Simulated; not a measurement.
# Cl on Al(111): change of the work function

Aim: the work function of Al(111) at several coverages of Cl (fcc site), and the dipole that each adsorbate carries.

Program: an electronic-structure code. Level of theory: plane-wave DFT, PBE-D3(BJ), built-in PAW. Results are calculated unless marked as measured.

### 1. The starting structure

The cell holds 4 atoms: 4 Al. Its edges and angles: a = 2.864 Å, b = 2.864 Å, c = 25.015 Å, α = 90.0°, β = 90.0°, γ = 60.0°. Vacuum lies along c.

As a file:

```cif
data_structure
_symmetry_space_group_name_H-M 'P 1'
_symmetry_Int_Tables_number 1
_cell_length_a 2.8638
_cell_length_b 2.8638
_cell_length_c 25.0148
_cell_angle_alpha 90.000
_cell_angle_beta 90.000
_cell_angle_gamma 60.000
_cell_volume 177.67
loop_
_atom_site_label
_atom_site_type_symbol
_atom_site_fract_x
_atom_site_fract_y
_atom_site_fract_z
_atom_site_occupancy
Al1 Al 0.00000 0.00000 0.35979 1
Al2 Al 0.33333 0.33333 0.45326 1
Al3 Al 0.66667 0.66667 0.54674 1
Al4 Al 0.00000 0.00000 0.64021 1
```

### 2. The clean slab

The bare slab comes first, as the zero from which every change is counted. The two lowest layers are held at bulk places and the upper ones relax. The dipole correction removes the false field that a one-sided slab makes across the periodic vacuum, so each face gets a flat vacuum level of its own.

Contents of input.yaml:

```yaml
crystal:
  lattice:
    - [2.8637824638, 0.0, 0.0]
    - [1.4318912319, 2.4801083646, 0.0]
    - [0.0, 0.0, 25.0148057707]
  atoms:
    - { symbol: Al, position: [0.0, 0.0, 0.3597869231] }
    - { symbol: Al, position: [0.3333333333, 0.3333333333, 0.4532623077] }
    - { symbol: Al, position: [0.6666666667, 0.6666666667, 0.5467376923] }
    - { symbol: Al, position: [0.0, 0.0, 0.6402130769] }
kpoints:
  mp_grid: { grid: [12, 12, 1] }
hamiltonian:
  xc: pbe
  dispersion: d3bj
scf:
  occupations: { method: fermi_dirac, width: 0.1 }
  convergence: { dr2_threshold: 1.0e-08 }
efield:
  axis: 3
  dipole_correction: true
  ramp_position: 0.97
  ramp_width: 0.06
relax:
  f_tol: 0.02
  max_steps: 60
  constraints: [{ sites: [0, 1] }]
output:
  write_potential: true
  write_density: true
  volumetric_format: npy
```

The run is started by

```
$ dft run input.yaml --threads 4 --pin off --max-ram 6144MiB --backend cpu --events-out ev --progress --plain --runs-dir out
```

Numbers of over 12 decimals in the logs are rounded to 6 here.

The log of the run:

```text
Engine: dft, x86_64-unknown-linux-gnu
Pseudopotentials: kind: paw
Pseudopotential: Al, paw, valence charge 3, recommended cutoff 420 eV (normal), Al.paw
Functional definition: PBE
  parameter kappa = 0.804
  parameter beta = 0.066725
  exchange = pbe_x(kappa = kappa, mu = beta*pi^2/3)
  correlation = pbe_c(beta = beta)
Crystal: 4 atoms, lattice volume = 177.667 Å³
Basis set: ecut = 420 eV, 3467 PW (Γ), exchange–correlation on 40×40×360 points (8 copies of the dense FFT grid, shifted against one another)
Bands: 10, of which v1, the nominal top of the filled ones, is band 6 counted from 1 (5 counted from 0)
Symmetry: 6 space group operations
k-points: 19 of 144 (time reversal used)
Non-local potential: Al, projectors of the file, l = 0: 2, l = 1: 2, l = 2: 1
PAW form: soft (Blöchl's): semilocal exchange-correlation on the pseudo side does not see the compensation charge
PAW one-centre angular grid: Al, 110 points (default); XC on 64 Gauss nodes
Initial density: superposition of atomic densities (neutral atoms: chi_scale 0, normalization atom), corrected by the library's trained network
Initial wavefunctions: pseudopotential atomic-orbital guess
Functional: x = pbe(κ = 0.804, μ = 0.219515), c = pbe(β = 0.066725)
SCF iter   1: F=—  HF=-2150.290107 eV  |F-HF|=—  |Δ(HF+E_count)|=         —  Δρ=1.37e-3  dr2=4.13e-2  ethr=1.77e-3  p=0.000 e·Å  D=3.75e-14 V/Å  ΔV_dip=-0.00 eV  dr2_dipole=1.23e-6  V_vac-E_F(+/−)=3.96/3.96 eV  ⟨swp⟩=8.2  Hψ=1709  notcnv=0
efield: sawtooth ramp at fractional position 0.9700 (set: `efield.ramp_position`, or a place that a band, a saddle search or an elastic batch's reference lends), width 0.0600; the density the first Hamiltonian is built on has a dipole p = 0.000 e·Å; the dipole correction subtracts the counter field D = 3.75e-14 V/Å, which shifts the + side's vacuum level by -0.00 eV against the − side's; the planar-averaged density in the ramp window peaks in size at 6.8e-6 e/Å³
preconditioner: auto → LDOS  [metal: Δε(μ)=0.035 eV  Ē_g=6.481 eV  σ=0.100 eV  W_gap=0.09  n_scr=12 (ndim 8)  ℏωp=9.7 eV  f_vac=0.517  D(μ)=1.93/eV (n_scr^D=10)  β→1.0]
SCF iter   2: F=—  HF=-2150.287704 eV  |F-HF|=—  |Δ(HF+E_count)|=   2.40e-3  Δρ=4.15e-4  dr2=5.50e-4  ethr=3.44e-4  p=-0.000 e·Å  D=-2.16e-5 V/Å  ΔV_dip=0.00 eV  dr2_dipole=9.76e-7  V_vac-E_F(+/−)=4.05/4.05 eV  ⟨swp⟩=1.4  Hψ=364  notcnv=0
SCF iter   3: F=—  HF=-2150.287823 eV  |F-HF|=—  |Δ(HF+E_count)|=   1.19e-4  Δρ=1.46e-4  dr2=1.74e-4  ethr=4.59e-6  p=-0.000 e·Å  D=-1.13e-5 V/Å  ΔV_dip=0.00 eV  dr2_dipole=2.70e-9  V_vac-E_F(+/−)=4.05/4.05 eV  ⟨swp⟩=2.3  Hψ=349  notcnv=0
SCF iter   4: F=—  HF=-2150.287818 eV  |F-HF|=—  |Δ(HF+E_count)|=   5.35e-6  Δρ=2.72e-5  dr2=6.01e-6  ethr=1.45e-6  p=-0.000 e·Å  D=-4.98e-6 V/Å  ΔV_dip=0.00 eV  dr2_dipole=2.16e-9  V_vac-E_F(+/−)=4.05/4.05 eV  ⟨swp⟩=2.6  Hψ=311  notcnv=0
SCF iter   5: F=—  HF=-2150.287764 eV  |F-HF|=—  |Δ(HF+E_count)|=   5.37e-5  Δρ=8.22e-6  dr2=2.23e-7  ethr=5.01e-8  p=-0.000 e·Å  D=-2.02e-6 V/Å  ΔV_dip=0.00 eV  dr2_dipole=6.45e-11  V_vac-E_F(+/−)=4.05/4.05 eV  ⟨swp⟩=2.3  Hψ=315  notcnv=0
SCF iter   6: F=—  HF=-2150.287764 eV  |F-HF|=—  |Δ(HF+E_count)|=   3.20e-7  Δρ=1.90e-6  dr2=2.67e-8  ethr=1.85e-9  p=-0.000 e·Å  D=-6.70e-7 V/Å  ΔV_dip=0.00 eV  dr2_dipole=8.41e-14  V_vac-E_F(+/−)=4.05/4.05 eV  ⟨swp⟩=2.4  Hψ=314  notcnv=0
SCF iter   7: F=-2150.287764 eV  HF=-2150.287764 eV  |F-HF|=4.12e-9  |Δ(HF+E_count)|=   1.69e-8  Δρ=3.92e-7  dr2=9.34e-10  ethr=8.33e-11  p=-0.000 e·Å  D=-5.77e-8 V/Å  ΔV_dip=0.00 eV  dr2_dipole=5.22e-15  V_vac-E_F(+/−)=4.05/4.05 eV  ⟨swp⟩=9.1  Hψ=1233  notcnv=0
SCF 1 converged in 7 iterations: F = -2150.287764 eV  dr2 = 9.34e-10
  greatest PAW one-centre occupation: 0.462 electrons in one spin orbital (limit 2), on the Al atom at site 0 (counted from 0), in its partial waves of l = 0
relax step   1: F+E_penalty+E_count = -2150.28776445 eV  Δ(F+E_penalty+E_count) = +0.000e0 eV  max|allowed force component| = 1.705e-1 eV/Å  Δτ_max = 0.0000 Å  (7 SCF iters, accepted)
Initial density: handed on by an earlier stage of this run
Initial wavefunctions: those handed on with the density
iter 1 solved again at ethr=1.35e-3 eV; its pass at ethr=3.10e-3 eV (dr2=1.61e-1 eV) is discarded
SCF iter   1: F=—  HF=-2150.316788 eV  |F-HF|=—  |Δ(HF+E_count)|=         —  Δρ=3.00e-3  dr2=1.64e-1  ethr=1.35e-3  p=-0.000 e·Å  D=-6.06e-8 V/Å  ΔV_dip=0.00 eV  dr2_dipole=1.26e-2  V_vac-E_F(+/−)=4.07/4.07 eV  ⟨swp⟩=1.2  Hψ=1417  notcnv=0
efield: sawtooth ramp at fractional position 0.9700 (set: `efield.ramp_position`, or a place that a band, a saddle search or an elastic batch's reference lends), width 0.0600; the density the first Hamiltonian is built on has a dipole p = -0.000 e·Å; the dipole correction subtracts the counter field D = -6.06e-8 V/Å, which shifts the + side's vacuum level by +0.00 eV against the − side's; the planar-averaged density in the ramp window peaks in size at 1.5e-7 e/Å³
preconditioner: auto → LDOS  [metal: Δε(μ)=0.093 eV  Ē_g=6.556 eV  σ=0.100 eV  W_gap=0.22  n_scr=12 (ndim 8)  ℏωp=9.7 eV  f_vac=0.528  D(μ)=1.82/eV (n_scr^D=10)  β→1.0]
SCF iter   2: F=—  HF=-2150.302310 eV  |F-HF|=—  |Δ(HF+E_count)|=   1.45e-2  Δρ=8.61e-4  dr2=5.31e-3  ethr=1.35e-3  p=0.000 e·Å  D=1.53e-4 V/Å  ΔV_dip=-0.00 eV  dr2_dipole=1.15e-3  V_vac-E_F(+/−)=4.00/4.00 eV  ⟨swp⟩=2.0  Hψ=248  notcnv=0
SCF iter   3: F=—  HF=-2150.302142 eV  |F-HF|=—  |Δ(HF+E_count)|=   1.68e-4  Δρ=3.27e-4  dr2=9.28e-4  ethr=4.43e-5  p=-0.000 e·Å  D=-3.76e-4 V/Å  ΔV_dip=0.01 eV  dr2_dipole=9.48e-6  V_vac-E_F(+/−)=3.99/3.98 eV  ⟨swp⟩=2.5  Hψ=341  notcnv=0
SCF iter   4: F=—  HF=-2150.302074 eV  |F-HF|=—  |Δ(HF+E_count)|=   6.85e-5  Δρ=5.75e-5  dr2=1.79e-5  ethr=7.73e-6  p=-0.000 e·Å  D=-2.75e-4 V/Å  ΔV_dip=0.01 eV  dr2_dipole=1.64e-7  V_vac-E_F(+/−)=3.99/3.98 eV  ⟨swp⟩=2.3  Hψ=285  notcnv=0
SCF iter   5: F=—  HF=-2150.302022 eV  |F-HF|=—  |Δ(HF+E_count)|=   5.17e-5  Δρ=2.05e-5  dr2=1.04e-6  ethr=1.49e-7  p=-0.000 e·Å  D=-3.55e-4 V/Å  ΔV_dip=0.01 eV  dr2_dipole=7.51e-8  V_vac-E_F(+/−)=3.99/3.98 eV  ⟨swp⟩=2.5  Hψ=329  notcnv=0
SCF iter   6: F=—  HF=-2150.302025 eV  |F-HF|=—  |Δ(HF+E_count)|=   2.96e-6  Δρ=4.70e-6  dr2=2.04e-7  ethr=8.70e-9  p=-0.000 e·Å  D=-4.18e-4 V/Å  ΔV_dip=0.01 eV  dr2_dipole=1.83e-8  V_vac-E_F(+/−)=3.99/3.98 eV  ⟨swp⟩=2.7  Hψ=317  notcnv=0
SCF iter   7: F=-2150.302025 eV  HF=-2150.302025 eV  |F-HF|=5.21e-9  |Δ(HF+E_count)|=   6.63e-8  Δρ=9.61e-7  dr2=7.74e-9  ethr=8.33e-11  p=-0.000 e·Å  D=-4.28e-4 V/Å  ΔV_dip=0.01 eV  dr2_dipole=3.57e-11  V_vac-E_F(+/−)=3.99/3.98 eV  ⟨swp⟩=8.4  Hψ=1413  notcnv=0
SCF 2 converged in 7 iterations: F = -2150.302025 eV  dr2 = 7.74e-9
  greatest PAW one-centre occupation: 0.463 electrons in one spin orbital (limit 2), on the Al atom at site 0 (counted from 0), in its partial waves of l = 0
relax step   2: F+E_penalty+E_count = -2150.30202486 eV  Δ(F+E_penalty+E_count) = -1.426e-2 eV  max|allowed force component| = 9.704e-2 eV/Å  Δτ_max = 0.1563 Å  (7 SCF iters, accepted)
SCF iter   1: F=—  HF=-2150.303379 eV  |F-HF|=—  |Δ(HF+E_count)|=         —  Δρ=4.83e-4  dr2=5.18e-3  ethr=2.31e-4  p=-0.000 e·Å  D=-4.28e-4 V/Å  ΔV_dip=0.01 eV  dr2_dipole=7.45e-4  V_vac-E_F(+/−)=3.98/3.97 eV  ⟨swp⟩=2.3  Hψ=676  notcnv=0
efield: sawtooth ramp at fractional position 0.9700 (set: `efield.ramp_position`, or a place that a band, a saddle search or an elastic batch's reference lends), width 0.0600; the density the first Hamiltonian is built on has a dipole p = -0.000 e·Å; the dipole correction subtracts the counter field D = -4.28e-4 V/Å, which shifts the + side's vacuum level by +0.01 eV against the − side's; the planar-averaged density in the ramp window peaks in size at 2.0e-7 e/Å³
preconditioner: auto → LDOS  [metal: Δε(μ)=0.029 eV  Ē_g=6.523 eV  σ=0.100 eV  W_gap=0.07  n_scr=12 (ndim 8)  ℏωp=9.7 eV  f_vac=0.522  D(μ)=1.87/eV (n_scr^D=10)  β→1.0]
SCF iter   2: F=—  HF=-2150.302968 eV  |F-HF|=—  |Δ(HF+E_count)|=   4.10e-4  Δρ=2.04e-4  dr2=2.30e-4  ethr=4.32e-5  p=-0.000 e·Å  D=-4.22e-4 V/Å  ΔV_dip=0.01 eV  dr2_dipole=2.11e-5  V_vac-E_F(+/−)=3.99/3.98 eV  ⟨swp⟩=1.4  Hψ=356  notcnv=0
SCF iter   3: F=—  HF=-2150.302928 eV  |F-HF|=—  |Δ(HF+E_count)|=   3.99e-5  Δρ=7.96e-5  dr2=5.87e-5  ethr=1.91e-6  p=-0.001 e·Å  D=-5.26e-4 V/Å  ΔV_dip=0.01 eV  dr2_dipole=3.33e-6  V_vac-E_F(+/−)=3.99/3.98 eV  ⟨swp⟩=3.1  Hψ=412  notcnv=0
SCF iter   4: F=—  HF=-2150.302884 eV  |F-HF|=—  |Δ(HF+E_count)|=   4.48e-5  Δρ=2.63e-5  dr2=7.49e-6  ethr=4.89e-7  p=-0.001 e·Å  D=-5.30e-4 V/Å  ΔV_dip=0.01 eV  dr2_dipole=3.17e-7  V_vac-E_F(+/−)=3.99/3.98 eV  ⟨swp⟩=1.6  Hψ=242  notcnv=0
SCF iter   5: F=—  HF=-2150.302884 eV  |F-HF|=—  |Δ(HF+E_count)|=   5.61e-7  Δρ=3.85e-6  dr2=1.54e-7  ethr=6.25e-8  p=-0.001 e·Å  D=-5.29e-4 V/Å  ΔV_dip=0.01 eV  dr2_dipole=7.35e-9  V_vac-E_F(+/−)=3.99/3.98 eV  ⟨swp⟩=2.4  Hψ=268  notcnv=0
SCF iter   6: F=-2150.302884 eV  HF=-2150.302884 eV  |F-HF|=2.13e-9  |Δ(HF+E_count)|=   9.51e-8  Δρ=6.21e-7  dr2=4.16e-9  ethr=8.33e-11  p=-0.001 e·Å  D=-5.30e-4 V/Å  ΔV_dip=0.01 eV  dr2_dipole=1.61e-10  V_vac-E_F(+/−)=4.00/3.98 eV  ⟨swp⟩=8.3  Hψ=1453  notcnv=0
SCF 3 converged in 6 iterations: F = -2150.302884 eV  dr2 = 4.16e-9
relax step   3: F+E_penalty+E_count = -2150.30288432 eV  Δ(F+E_penalty+E_count) = -8.595e-4 eV  max|allowed force component| = 1.163e-2 eV/Å  Δτ_max = 0.0222 Å  (6 SCF iters, accepted)
NSCF: frozen V_eff on 19 k-points
the band table was solved once a step of the walk had ended and its energy, with any forces and stress, was formed, with the checks that follow a solve (2099 applications of the Hamiltonian). They found nothing against the state; the energy, forces and stress were not computed again (output.eigenvalues in the input reference)
SCF converged after 6 iterations
Free energy (F): -2150.302884 eV
Harris-Foulkes:  -2150.302884 eV  (|F-HF|=2.13e-9)
Internal energy: -2150.241829 eV  (E = F + TS)
E sigma→0 (E₀):  -2150.272357 eV
Entropy (-TS):   -0.061055 eV (-15.264 meV/atom)
Fermi energy:    0.495071 eV
Dipole field:    D = -0.000548 V/Å  (p = -0.000538 e·Å, saw-weighted, corrected)
Work function:   Φ+ = 3.9955 eV   Φ− = 3.9817 eV
Levels:          The Fermi level and band energies are counted from a zero that moves with the ramp; work functions are not
--- Per-component energies (eV) ---
  E_band       = -44.650014
  E_kinetic    = 88.145380
  E_local      = -3058.788301  (includes V_loc(G=0)·N_el)
  E_nonlocal   = 41.807442
  E_hartree    = 1506.051163
  E_xc         = -157.070431
  E_vxc        = -113.297407  (∫ρ·V_xc dr)
  E_paw        = -1869.303413  (= ΣΔE_a)
  E_vpaw       = -14.621380  (= ΣTr[D̂ρ^β])
  E_aug_tail   = -0.000009  (compensation charges beyond the density's cutoff)
  E_efield     = 0.000000  (sawtooth field / dipole correction)
  E_vefield    = -0.000398  (∫n·V_field dr)
  E_ewald      = 1299.941945
  E_disp       = -1.025607  (pairwise vdW)
  E_smearing   = -0.061055  (= −TS)
  E_closure    = -0.000000  (closes the sum)
  Σ components = -2150.302884   (vs F -2150.302884, Δ=0.00e0)
--- Forces (eV/Å), atoms counted from 1 ---
  atom   1  Al     0.00000000     0.00000000     0.11597980
  atom   2  Al    -0.00000000     0.00000000    -0.11385817
  atom   3  Al    -0.00000000    -0.00000000    -0.01162600
  atom   4  Al     0.00000000    -0.00000000     0.00950306
  max |Σ_I F_I| component: 1.31e-6 eV/Å
--- Band table (eV; the first three rows and the last of 19) ---
  k-point 0: bands = ["-10.4046", "-9.2489", "-7.6327", "-5.2794", "-2.8493", "0.1471", "2.6733", "4.0422", "4.4416", "5.4641"]
  k-point 1: bands = ["-10.2380", "-9.0832", "-7.4683", "-5.1154", "-2.6932", "0.3024", "2.8284", "4.2055", "4.6076", "5.6247"]
  k-point 2: bands = ["-9.7396", "-8.5875", "-6.9766", "-4.6253", "-2.2254", "0.7608", "3.2699", "4.6660", "5.0810", "5.5828"]
  k-point 18: bands = ["-2.6889", "-2.6174", "-2.6127", "-1.6453", "-1.6077", "-1.4947", "-0.1821", "-0.1794", "0.8245", "2.4123"]
--- Relaxed structure (3 steps of the walk, 3 accepted, 0 SCFs on fresh bases) ---
  F+E_penalty+E_count = -2150.30288432 eV   max|allowed force component| = 1.163e-2 eV/Å
  atoms:
    - { symbol: Al, position: [0.0, 0.0, 0.3597869231] }
    - { symbol: Al, position: [0.333333, 0.333333, 0.453262] }
    - { symbol: Al, position: [0.666667, 0.666667, 0.542788] }
    - { symbol: Al, position: [0, 0, 0.634480] }
```

Wall time 8.3 s (4 threads of Intel Xeon Platinum 8259CL at 2.50GHz (Skylake/Cascade Lake), shared host); peak memory 0.62 GiB; 17 s of CPU time.

Relaxation path:

| step | energy less that of the first step (eV) | largest force component (eV/Å) |
| --- | --- | --- |
| 1 | 0.0000 | 0.1705 |
| 2 | -0.0143 | 0.0970 |
| 3 | -0.0151 | 0.0116 |

Forces are held to the 6 operations that the run works with; a distortion that breaks them can't arise in this run.

The atoms that moved most (Å):

| atom | dx | dy | dz | length |
| --- | --- | --- | --- | --- |
| Al4 | 0.000 | 0.000 | -0.143 | 0.143 |
| Al3 | 0.000 | 0.000 | -0.099 | 0.099 |

The relaxed structure:

```xyz
4
Lattice="2.8638 0.0000 0.0000 1.4319 2.4801 0.0000 0.0000 0.0000 25.0148" Properties=species:S:1:pos:R:3
Al    0.0000    0.0000    9.0000
Al    1.4319    0.8267   11.3383
Al    2.8638    1.6534   13.5777
Al    0.0000    0.0000   15.8714
```

This step gave:

* energy at zero smearing: -2150.2724 eV
* work function, upper face: 3.995 eV
* dipole along the normal: -5.38e-4 e·Å

Running mean over 2.338 Å of the planar mean; the ramp of the sawtooth is left out. The electron's electrostatic potential energy less the Fermi level by z:

z (Å), electron's electrostatic potential energy less the Fermi level (eV) and a bar from the least value:
```
      3.5       3.98 ##############################
      4.0       3.98 ##############################
      4.5       3.98 ##############################
      5.0       3.97 ##############################
      5.5       3.95 ##############################
      6.0       3.89 ##############################
      6.5       3.66 #############################
      7.0       2.88 ##########################
      7.5       0.97 ####################
      8.0      -1.39 ############
      8.5      -3.49 #####
      9.0      -4.41 ##
      9.5      -4.56 #
     10.0      -4.59 #
     10.5      -4.61 #
     11.0      -4.63 #
     11.5      -4.73 #
     12.0      -4.96 
     12.5      -5.01 
     13.0      -4.94 
     13.5      -4.72 #
     14.0      -4.74 #
     14.5      -4.79 #
     15.0      -4.76 #
     15.5      -4.65 #
     16.0      -4.31 ##
     16.5      -3.02 #######
     17.0      -0.77 ##############
     17.5       1.56 ######################
     18.0       3.18 ###########################
     18.5       3.76 #############################
     19.0       3.93 ##############################
     19.5       3.98 ##############################
     20.0       3.99 ##############################
     20.5       3.99 ##############################
     21.0       3.99 ##############################
     21.5       3.99 ##############################
```

The relaxation took 3 steps and lowered the energy by 0.015 eV; the largest force on the free atoms ends at 0.012 eV/Å.

The work function of the upper face is 4.00 eV.

(Part 1 of 5 ends here.)

[Logs are printed without paths, hosts, clocks, repeated set-up lines and the standing remarks that a program may print on its own settings, such as how far it seeks lower states.]

[Hosts, paths, dates, database ids (printed as entryN), source tags and the programs' standing remarks are cut or masked in the printed files.]

[Maps of the electrostatic potential energy from the program leave out the sawtooth potential of an applied field or a dipole correction, so their vacuum need not be flat; planar profiles and work functions include it.]
